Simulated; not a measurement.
# I(V) of Cr(110) + 2 layers Fe(110) / 4.0 Å vacuum / Cr(110)

Aim: the current through Cr(110) + 2 layers Fe(110) / 4.0 Å vacuum / Cr(110) against voltage, with the density solved under bias.

Method: plane-wave DFT, PBE, PAW files, collinear spin; density and current solved under bias between two reservoirs (Landauer), atoms on ideal sites; PAW set soft_1.

## (1) The starting structure

The cell holds 26 atoms: 24 Cr and 2 Fe. Its edges and angles: a = 2.498 Å, b = 2.498 Å, c = 66.886 Å, α = 90.0°, β = 90.0°, γ = 109.5°. It derives from Cr and Fe. Regions: left lead, 14 atoms (12 Cr and 2 Fe); right lead, 12 atoms (12 Cr). Vacuum lies along c.

## (2) Current against voltage

The density is solved on a 8×8 mesh with one point along the slab's normal, since vacuum closes the cell; the transmission takes a finer 18×18 mesh, because tunnelling weighs small parts of the zone. The current is taken at 300 K, and the energy step of 0.036 eV resolves that Fermi function; the density is filled with the wider smearing of 0.1 eV, which the coarser mesh needs. The outer part of each lead acts as a reservoir. Both signs of the bias are run because the two electrodes differ.

f

Contents of input.yaml:

```yaml
crystal:
  lattice:
    - [1.44195, -2.0392252463, 0.0]
    - [1.44195, 2.0392252463, 0.0]
    - [0.0, 0.0, 66.8863728309]
  atoms:
    - { symbol: Cr, position: [0.0, 0.0, 0.1046550994] }
    - { symbol: Cr, position: [0.5, 0.5, 0.1351430024] }
    - { symbol: Cr, position: [0.0, 0.0, 0.1656309054] }
    - { symbol: Cr, position: [0.5, 0.5, 0.1961188084] }
    - { symbol: Cr, position: [0.0, 0.0, 0.2266067114] }
    - { symbol: Cr, position: [0.5, 0.5, 0.2570946144] }
    - { symbol: Cr, position: [0.0, 0.0, 0.2875825174] }
    - { symbol: Cr, position: [0.5, 0.5, 0.3180704204] }
    - { symbol: Cr, position: [0.0, 0.0, 0.3485583234] }
    - { symbol: Cr, position: [0.5, 0.5, 0.3790462264] }
    - { symbol: Cr, position: [0.0, 0.0, 0.4095341293] }
    - { symbol: Cr, position: [0.5, 0.5, 0.4400220323] }
    - { symbol: Fe, position: [0.0, 0.0, 0.4702356738], spin: 3.0 }
    - { symbol: Fe, position: [0.5, 0.5, 0.5001750537], spin: 3.0 }
    - { symbol: Cr, position: [0.5, 0.5, 0.5599779677] }
    - { symbol: Cr, position: [0.0, 0.0, 0.5904658707] }
    - { symbol: Cr, position: [0.5, 0.5, 0.6209537736] }
    - { symbol: Cr, position: [0.0, 0.0, 0.6514416766] }
    - { symbol: Cr, position: [0.5, 0.5, 0.6819295796] }
    - { symbol: Cr, position: [0.0, 0.0, 0.7124174826] }
    - { symbol: Cr, position: [0.5, 0.5, 0.7429053856] }
    - { symbol: Cr, position: [0.0, 0.0, 0.7733932886] }
    - { symbol: Cr, position: [0.5, 0.5, 0.8038811916] }
    - { symbol: Cr, position: [0.0, 0.0, 0.8343690946] }
    - { symbol: Cr, position: [0.5, 0.5, 0.8648569976] }
    - { symbol: Cr, position: [0.0, 0.0, 0.8953449006] }
magnetization:
  spin_polarized: true
kpoints:
  mp_grid: { grid: [8, 8, 1] }
hamiltonian:
  xc: pbe
  pseudopotentials: { kind: paw, paw: { folder: soft_1 } }
scf:
  occupations: { method: fermi_dirac, width: 0.1 }
  max_iter: 80
output:
  current_voltage:
    leads: [[5, 7], [19, 21]]
    bias: [0.5, -0.5, 1.0, -1.0]
    kmesh: [18, 18]
    de: 0.036
    electrode_ends: [13, 14]
  write_potential: true
  write_density: true
  volumetric_format: npy
  elf: true
```

The run is started by

```
> dft run input.yaml --threads 8 --pin off --max-ram 15360MiB --backend cpu --events-out ev --progress --plain --runs-dir out
```

Numbers of over 12 decimals in the logs are rounded to 6 here.

What it wrote:

```text
Engine: dft, aarch64-unknown-linux-gnu
Pseudopotentials: kind: paw
Pseudopotential: Cr, paw, valence charge 14, recommended cutoff 420 eV (normal), soft_1/Cr.paw
Pseudopotential: Fe, paw, valence charge 16, recommended cutoff 420 eV (normal), soft_1/Fe.paw
Functional definition: PBE
  parameter kappa = 0.804
  parameter beta = 0.066725
  exchange = pbe_x(kappa = kappa, mu = beta*pi^2/3)
  correlation = pbe_c(beta = beta)
Crystal: 26 atoms, lattice volume = 393.354 Å³
Basis set: ecut = 420 eV, 7641 PW (Γ)
Bands: 225, of which v1, the nominal top of the filled ones, is band 184 counted from 1 (183 counted from 0)
Symmetry: 4 space group operations
Space group: Cmm2 (ITA 35), of the structure as read, at distance tolerance 7.3e-5 Å
Magnetic group: BNS 35.165 (UNI 263), of the structure as read, at distance tolerance 7.3e-5 Å
k-points: 21 of 64
Non-local potential: Cr, projectors of the file, l = 0: 3, l = 1: 2, l = 2: 3, l = 3: 1
Non-local potential: Fe, projectors of the file, l = 0: 3, l = 1: 2, l = 2: 3, l = 3: 1
PAW form: soft (Blöchl's): semilocal exchange-correlation on the pseudo side does not see the compensation charge
PAW one-centre angular grid: Cr, 590 points (default); XC on 64 Gauss nodes
PAW one-centre angular grid: Fe, 590 points (default); XC on 64 Gauss nodes
Initial density: superposition of atomic densities (neutral atoms: chi_scale 0, normalization atom)
Starting moments: Σ|m| = 6 μB on 2 of 26 sites
Initial wavefunctions: pseudopotential atomic-orbital guess
Functional: x = pbe(κ = 0.804, μ = 0.219515), c = pbe(β = 0.066725)
SCF iter   1: F=—  HF=-90069.239628 eV  |F-HF|=—  |Δ(HF+E_count)|=         —  Δρ=1.05e-1 (↑1.05e-1 ↓1.04e-1)  dr2=2.22e2  dr2_m=5.87e-1  M=4.739 μB ∫|m|=5.067 μB  β_m=0.30  ethr=3.10e-3  ⟨swp⟩=6.9  Hψ=36379  notcnv=0
Mixer restart at iter 1: flushing history
preconditioner: auto → LDOS  [metal: Δε(μ)=0.006 eV  Ē_g=4.248 eV  σ=0.100 eV  W_gap=0.01  n_scr=92 (ndim 8)  ℏωp=23.7 eV  f_vac=0.176  D(μ)=15.90/eV (n_scr^D=92)]
spin=Collinear: LDOS preconditioning applied to the charge; magnetization (m = ρ↑ − ρ↓) channel mixes plain (no charge-response kernel on spin).
SCF iter   2: F=—  HF=-90024.393748 eV  |F-HF|=—  |Δ(HF+E_count)|=    4.48e1  Δρ=2.82e-2 (↑2.73e-2 ↓2.82e-2)  dr2=1.64e1  dr2_m=1.28e-1  M=4.851 μB ∫|m|=5.291 μB  β_m=0.34  ethr=3.10e-3  ⟨swp⟩=3.3  Hψ=25056  notcnv=0
SCF iter   3: F=—  HF=-90022.061432 eV  |F-HF|=—  |Δ(HF+E_count)|=    2.33e0  Δρ=1.26e-2 (↑1.20e-2 ↓1.26e-2)  dr2=1.15e0  dr2_m=7.09e-2  M=4.743 μB ∫|m|=5.276 μB  β_m=0.54  ethr=3.10e-3  ⟨swp⟩=2.2  Hψ=15746  notcnv=0
[...]
SCF converged after 37 iterations
Magnetization: 4.6590 μB (186.3295 up, 181.6705 down)
Absolute magnetization: 5.4696 μB (∫|ρ↑−ρ↓|, with the PAW one-centre terms)
Spin contamination: 1.1178 ħ² per cell (⟨S²⟩ above its minimum at these occupations)
Per-site moments (μB) at R_I (Å): [(-0.000215609, 1.030231), (0.000552985, 1.030231), (-0.000604339, 1.030231), (0.00010446, 1.030231), (-7.664153615575407e-5, 1.030231), (-9.285708928836721e-5, 1.030231), (-0.000619965, 1.030231), (0.000316068, 1.030231), (-0.00339941, 1.030231), (-0.013818, 1.030231), (0.035894, 1.030231), (-0.213402, 1.024062), (2.189190, 1.017912), (2.687878, 1.017912), (0.036373, 1.030231), (-0. [...]
Free energy (F): -90022.290738 eV
Harris-Foulkes:  -90022.290738 eV  (|F-HF|=2.88e-8)
Internal energy: -90021.581930 eV  (E = F + TS)
E sigma→0 (E₀):  -90021.936334 eV
Entropy (-TS):   -0.708808 eV (-27.262 meV/atom)
Fermi energy:    13.715332 eV
--- Per-component energies (eV) ---
  E_band       = -5933.410555
  E_kinetic    = 7902.792080
  E_local      = -710513.870303  (includes V_loc(G=0)·N_el)
  E_nonlocal   = 1586.689650
  E_hartree    = 353014.065188
  E_xc         = -2999.901315
  E_vxc        = -3820.564144  (∫ρ·V_xc dr)
  E_paw        = -32004.098538  (= ΣΔE_a)
  E_vpaw       = -7116.659535  (= ΣTr[D̂ρ^β])
  E_aug_tail   = 0.018872  (compensation charges beyond the density's cutoff)
  E_ewald      = 292992.722436
  E_smearing   = -0.708808  (= −TS)
  E_closure    = 0.000000  (closes the sum)
  Σ components = -90022.290738   (vs F -90022.290738, Δ=0.00e0)
--- Band table (eV; the first three rows and the last of 42) ---
  k-point 0 ↑: bands = [... 180 lower, 12.9395, 12.9514, 12.9540, 13.0621, 13.0934, 13.2029, 13.2787, 13.3153, ... 37 higher]
  k-point 1 ↑: bands = [... 180 lower, 12.8715, 12.9835, 13.1064, 13.1523, 13.1690, 13.2019, 13.2635, 13.2860, ... 37 higher]
  k-point 2 ↑: bands = [... 180 lower, 12.5581, 12.5694, 12.5840, 12.7116, 12.7122, 12.7629, 12.9349, 13.9322, ... 37 higher]
  k-point 20 ↓: bands = [... 180 lower, 14.4753, 14.5340, 14.6204, 14.6332, 14.6556, 14.6781, 14.6832, 14.7644, ... 37 higher]
--- Current–voltage curve ---
  leads      : [5, 7] from 7.00 to 29.43 and [19, 21] from 37.45 to 59.89 Å, reservoirs outside 21.27 and 45.61
  electrodes : end at 33.45 and 37.45 Å
  density    : 472 bands, filled at a thermal energy of 1.000e-1 eV; current at 300 K
  bias (V)   current (A)   every other point   every other energy   edges, levels   drop (V)   electrons moved   misfit (meV)   iterations
        +0      0.0000e0            0.0000e0             0.0000e0        0.0000e0     +0.000            0.00e0           50.6   9
      +0.5     3.3817e-6           2.9396e-6            3.3748e-6       2.0138e-8     +0.439           3.77e-3           29.5   18
      -0.5    -3.7477e-6          -3.1755e-6           -3.7451e-6       1.7016e-8     -0.438          -2.49e-3           86.8   14
        +1     5.1060e-6           4.4690e-6            5.1098e-6       3.0843e-7     +0.896           9.02e-3           42.4   16
        -1    -6.5224e-6          -5.2944e-6           -6.5097e-6       9.4195e-8     -0.890          -6.73e-3          123.9   16
  At 0 V the conductance is 1.1107e-5 S, 1.8886e14 S/m².
```

It took 59 min on 8 threads of Arm Neoverse V2, shared host; peak memory 11 GiB.

Reading the cycles: dr2 is the Hartree energy of the density residual (eV), the measure of convergence; HF is the Harris–Foulkes estimate of the energy, which meets the free energy F at convergence.

This step gave:

```
free energy                 : -90022.2907 eV
energy at zero smearing     : -90021.9363 eV
Fermi energy                : 13.72 eV
magnetization               : 4.659 μB
absolute magnetization      : 5.470 μB
conductance at 0 V          : 1.89e14 S/m²
conductance at 0 V per cell : 0.1433 G₀
current at 0.5 V            : 3.38e-6 A
voltage drop at 0.5 V       : 0.4390 V
current at -0.5 V           : -3.75e-6 A
voltage drop at -0.5 V      : -0.4383 V
current at 1 V              : 5.11e-6 A
voltage drop at 1 V         : 0.8958 V
current at -1 V             : -6.52e-6 A
voltage drop at -1 V        : -0.8898 V
cell area                   : 5.881 Å²
```

Cell area 5.881 Å². The current through one cell by bias:

| bias (V) | I (μA) | current ampere up (μA) | current_ampere down (μA) |
| --- | --- | --- | --- |
| -1.000 | -6.52 | -3.16 | -3.36 |
| -0.500 | -3.75 | -1.89 | -1.85 |
| 0.000 | 0 | 0 | 0 |
| 0.500 | 3.38 | 1.88 | 1.50 |
| 1.000 | 5.11 | 2.64 | 2.47 |

Curves for up to five of the biases; the window between the two Fermi levels is ±V/2. Table of transmission per spin, zone mean, spin up by energy, zero at the mean Fermi level; read off at these points:

| energy (eV) | 0 V | 0.5 V | -0.5 V | 1 V | -1 V |
| --- | --- | --- | --- | --- | --- |
| -0.792 | - | - | - | 0.0417 | 0.0533 |
| -0.684 | - | - | - | 0.0607 | 0.0783 |
| -0.576 | - | - | - | 0.0587 | 0.123 |
| -0.468 | - | 0.0473 | 0.0535 | 0.0717 | 0.143 |
| -0.324 | - | 0.0436 | 0.0801 | 0.0817 | 0.0959 |
| -0.216 | 0.0936 | 0.0773 | 0.0762 | 0.0466 | 0.0556 |
| -0.108 | 0.143 | 0.0750 | 0.0817 | 0.0362 | 0.0627 |
| 0.000 | 0.143 | 0.0748 | 0.0854 | 0.0621 | 0.0624 |
| 0.108 | 0.146 | 0.112 | 0.104 | 0.0489 | 0.0591 |
| 0.144 | 0.152 | 0.114 | 0.111 | 0.0553 | 0.0614 |
| 0.216 | 0.136 | 0.131 | 0.133 | 0.0580 | 0.0551 |
| 0.324 | - | 0.126 | 0.133 | 0.0993 | 0.0873 |
| 0.468 | - | 0.166 | 0.148 | 0.0851 | 0.107 |
| 0.576 | - | - | - | 0.0799 | 0.0898 |
| 0.684 | - | - | - | 0.0876 | 0.0933 |
| 0.792 | - | - | - | 0.141 | 0.139 |

Curves for up to five of the biases; the window between the two Fermi levels is ±V/2. Transmission per spin, zone mean, spin down against energy, zero at the mean Fermi level; read off at these points:

| energy (eV) | 0 V | 0.5 V | -0.5 V | 1 V | -1 V |
| --- | --- | --- | --- | --- | --- |
| -0.792 | - | - | - | 0.0486 | 0.0699 |
| -0.684 | - | - | - | 0.0463 | 0.0828 |
| -0.576 | - | - | - | 0.0438 | 0.115 |
| -0.468 | - | 0.0581 | 0.0777 | 0.0597 | 0.135 |
| -0.324 | - | 0.0495 | 0.0983 | 0.0510 | 0.0669 |
| -0.216 | 0.0878 | 0.0493 | 0.104 | 0.0358 | 0.0431 |
| -0.108 | 0.122 | 0.0551 | 0.0722 | 0.0414 | 0.0569 |
| 0.000 | 0.140 | 0.0608 | 0.0781 | 0.0528 | 0.0640 |
| 0.036 | 0.160 | 0.0829 | 0.0930 | 0.0391 | 0.0592 |
| 0.108 | 0.139 | 0.0885 | 0.107 | 0.0468 | 0.0754 |
| 0.216 | 0.126 | 0.123 | 0.136 | 0.0748 | 0.0845 |
| 0.324 | - | 0.131 | 0.167 | 0.113 | 0.115 |
| 0.468 | - | 0.146 | 0.213 | 0.0829 | 0.120 |
| 0.576 | - | - | - | 0.0877 | 0.145 |
| 0.684 | - | - | - | 0.123 | 0.160 |
| 0.792 | - | - | - | 0.156 | 0.285 |

The open channels of the leads at 0 V, zone mean by energy, zero at the Fermi level:

| energy (eV) | channels left up | channels_left down | channels right up | channels_right down |
| --- | --- | --- | --- | --- |
| -0.288 | 0.809 | 0.809 | 0.784 | 0.784 |
| -0.252 | 0.747 | 0.747 | 0.747 | 0.747 |
| -0.216 | 0.747 | 0.747 | 0.784 | 0.784 |
| -0.180 | 0.809 | 0.809 | 0.809 | 0.809 |
| -0.144 | 0.809 | 0.809 | 0.815 | 0.815 |
| -0.108 | 0.778 | 0.778 | 0.778 | 0.778 |
| -0.072 | 0.802 | 0.802 | 0.821 | 0.821 |
| -0.036 | 0.889 | 0.889 | 0.889 | 0.889 |
| 0.000 | 0.932 | 0.932 | 0.907 | 0.907 |
| 0.036 | 0.932 | 0.932 | 0.932 | 0.932 |
| 0.072 | 0.895 | 0.895 | 0.907 | 0.907 |
| 0.108 | 0.907 | 0.907 | 0.907 | 0.907 |
| 0.144 | 0.870 | 0.870 | 0.846 | 0.846 |
| 0.180 | 0.809 | 0.809 | 0.809 | 0.809 |
| 0.216 | 0.827 | 0.827 | 0.864 | 0.864 |
| 0.252 | 0.975 | 1 | 1.07 | 1.07 |
| 0.288 | 1.07 | 1.07 | 1.10 | 1.10 |

Table of Hartree potential energy less that at 0 V, planar mean by z:

| z (Å) | 0.5 V (eV) | -0.5 V (eV) | 1 V (eV) | -1 V (eV) |
| --- | --- | --- | --- | --- |
| 0.0 | -0.0143 | 0.0125 | -0.0232 | 0.0307 |
| 2.5 | 0.109 | -0.111 | 0.224 | -0.216 |
| 5.0 | 0.223 | -0.223 | 0.451 | -0.441 |
| 7.5 | 0.238 | -0.236 | 0.479 | -0.468 |
| 10.0 | 0.237 | -0.235 | 0.478 | -0.466 |
| 12.5 | 0.233 | -0.232 | 0.472 | -0.460 |
| 15.0 | 0.228 | -0.227 | 0.465 | -0.452 |
| 17.5 | 0.219 | -0.218 | 0.451 | -0.438 |
| 20.0 | 0.210 | -0.212 | 0.433 | -0.425 |
| 22.5 | 0.201 | -0.208 | 0.419 | -0.418 |
| 25.0 | 0.197 | -0.204 | 0.415 | -0.411 |
| 27.5 | 0.192 | -0.198 | 0.397 | -0.404 |
| 30.0 | 0.183 | -0.184 | 0.365 | -0.378 |
| 32.5 | 0.150 | -0.148 | 0.280 | -0.327 |
| 35.0 | 0.0180 | -0.0302 | 0.0408 | -0.100 |
| 37.5 | -0.157 | 0.162 | -0.395 | 0.337 |
| 40.0 | -0.198 | 0.193 | -0.411 | 0.396 |
| 42.5 | -0.218 | 0.210 | -0.440 | 0.430 |
| 45.0 | -0.233 | 0.228 | -0.465 | 0.465 |
| 47.5 | -0.239 | 0.239 | -0.480 | 0.489 |
| 50.0 | -0.246 | 0.246 | -0.491 | 0.501 |
| 52.5 | -0.254 | 0.254 | -0.506 | 0.514 |
| 55.0 | -0.259 | 0.260 | -0.515 | 0.525 |
| 57.5 | -0.262 | 0.263 | -0.520 | 0.531 |
| 60.0 | -0.262 | 0.264 | -0.521 | 0.532 |
| 62.5 | -0.227 | 0.226 | -0.448 | 0.457 |
| 65.0 | -0.108 | 0.106 | -0.209 | 0.217 |

Spin density in the ca plane at fractional y = 0.000, with atoms of Cr and Fe within 0.2 Å of it.

Ten even steps from '0' (0.0 e/Å³) to '9' (4.1 e/Å³), each cell a mean:
```
00000000000000000000000147300000000000000000
00000000000000000000000012100000000000000000
00000000000000000000000000000000000000000000
00000000000000000000000000000000000000000000
00000000000000000000000000000000000000000000
00000000000000000000000000000000000000000000
00000000000000000000000035200000000000000000
00000000000000000000000169400000000000000000
```
Columns run along c (16.0 Å, from fractional 0.34 to 0.57 of the cell), rows up along a (2.5 Å). Atoms in or near the plane, at fractional coordinates: Cr at (0.35, 0.00), Cr at (0.41, 0.00), Fe at (0.47, 0.00).

Electrostatic potential energy in the ca plane at fractional y = 0.000, with atoms of Cr and Fe within 0.2 Å of it. With pseudopotentials it is smooth inside the atoms' cores, unlike the true potential.

Values in eV, 5 rows by 16 columns, each cell a mean:
```
-11 -13  13  14  -8 -15  12  14  -9 -24  12  15  18  18  16  14
  4   2  13  13   6   1  13  12   8  -1  14  13  17  18  14  12
 12  11  13  12  12  10  13  12  13  11  14  13  17  18  14  12
 -3  -6  13  13  -1  -8  13  13   1 -13  13  14  17  18  15  13
-12 -14  13  14 -10 -15  12  14 -12 -26  11  15  18  18  16  14
```
Columns run along c (16.0 Å, from fractional 0.34 to 0.57 of the cell; values clipped at the 3rd and 97th percentile), rows up along a (2.5 Å). Atoms in or near the plane, at fractional coordinates: Cr at (0.35, 0.00), Cr at (0.41, 0.00), Fe at (0.47, 0.00).

Valence density in the ca plane at fractional y = 0.000, with atoms of Cr and Fe within 0.2 Å of it. It is the smooth field of the valence electrons, not physical close to the nuclei.

Values in e/Å³, 5 rows by 16 columns, each cell a mean:
```
 4  6  0  0  3  7  0  0  3  9  0  0  0  0  0  0
 1  1  0  0  1  1  0  0  0  1  0  0  0  0  0  0
 0  0  0  0  0  0  0  0  0  0  0  0  0  0  0  0
 1  2  0  0  1  2  0  0  1  3  0  0  0  0  0  0
 6  8  0  0  5 10  0  0  5 15  0  0  0  0  0  0
```
Columns run along c (16.0 Å, from fractional 0.34 to 0.57 of the cell), rows up along a (2.5 Å). Atoms in or near the plane, at fractional coordinates: Cr at (0.35, 0.00), Cr at (0.41, 0.00), Fe at (0.47, 0.00).

The biased cycles converged, and the potential of a lead differs from one period to the next by at most 124 meV, more than the few hundredths of an eV wanted.

By hand: at 1 V the transmission averages 0.0656 per spin between −V/2 and V/2, so I ≈ G0 T V = 7.748×10⁻⁵ S × 0.0656 × 1 V = 5.1e-6 A, against 5.1e-6 A from the program's sum.

## (3) Slope of the curve

o

This step: plane-wave DFT, PBE, PAW files, collinear spin; density and current solved under bias between two reservoirs (Landauer), differences of the sweep; PAW set soft_1.

Table of dI/dV by differences by bias:

| bias (V) | dI/dV by differences (G0 a cell) |
| --- | --- |
| -0.750 | 0.0716 |
| -0.250 | 0.0967 |
| 0.250 | 0.0873 |
| 0.750 | 0.0445 |

Rectification, by row:

| \|V\| (V) | I(+V) / \|I(-V)\| |
| --- | --- |
| 0.5 | 0.9024 |
| 1 | 0.7828 |

## (4) Outcome

- conductance at 0 V: 1.9e14 S/m²
- current density at -1 V: -1.11e14 A/m²
- current density at -0.5 V: -6.37e13 A/m²
- current density at 0.5 V: 5.75e13 A/m²
- current density at 1 V: 8.68e13 A/m²
- voltage drop at 1 V: 0.896 V

In words: The junction passes 8.7e13 A/m² at 1 V and has a conductance of 1.9e14 S/m² at 0 V. With 0.14 G0 per surface cell the junction lies between tunnelling and contact. 89.6 % of the bias falls between the cuts in the two leads at 1 V, the rest at the reservoirs. From 0.5 to 1 V in size, I/V changes by a factor of 0.75 on the positive branch (sublinear) and 0.87 on the negative one (near linear). The conductance at 0 V is 1.6 times I/V at 0.5 V: the 0 V transmission averaged over ±0.25 eV is 0.13; the step from there to 0.087 is the change of the transmission under bias. At ±1 V the current is 1.3 times larger when the upper lead has the higher Fermi level, and the half mesh gives the same sense (1.2). The leads' potential fails to repeat by up to 124 meV, more than the few hundredths of an eV wanted. On every other k-point the current differs by up to 19 % (at -1 V), so the mesh isn't converged. One magnetic start was tried, and the two spins conduct in parallel without mixing. Fe(110) is stretched by 0.61 % in plane to fit Cr(110), at its own atomic volume.

[Logs are printed without paths, hosts, clocks, repeated set-up lines and the standing remarks that a program may print on its own settings, such as how far it seeks lower states.]

[Hosts, paths, dates, database ids (printed as entryN), source tags and the programs' standing remarks are cut or masked in the printed files.]
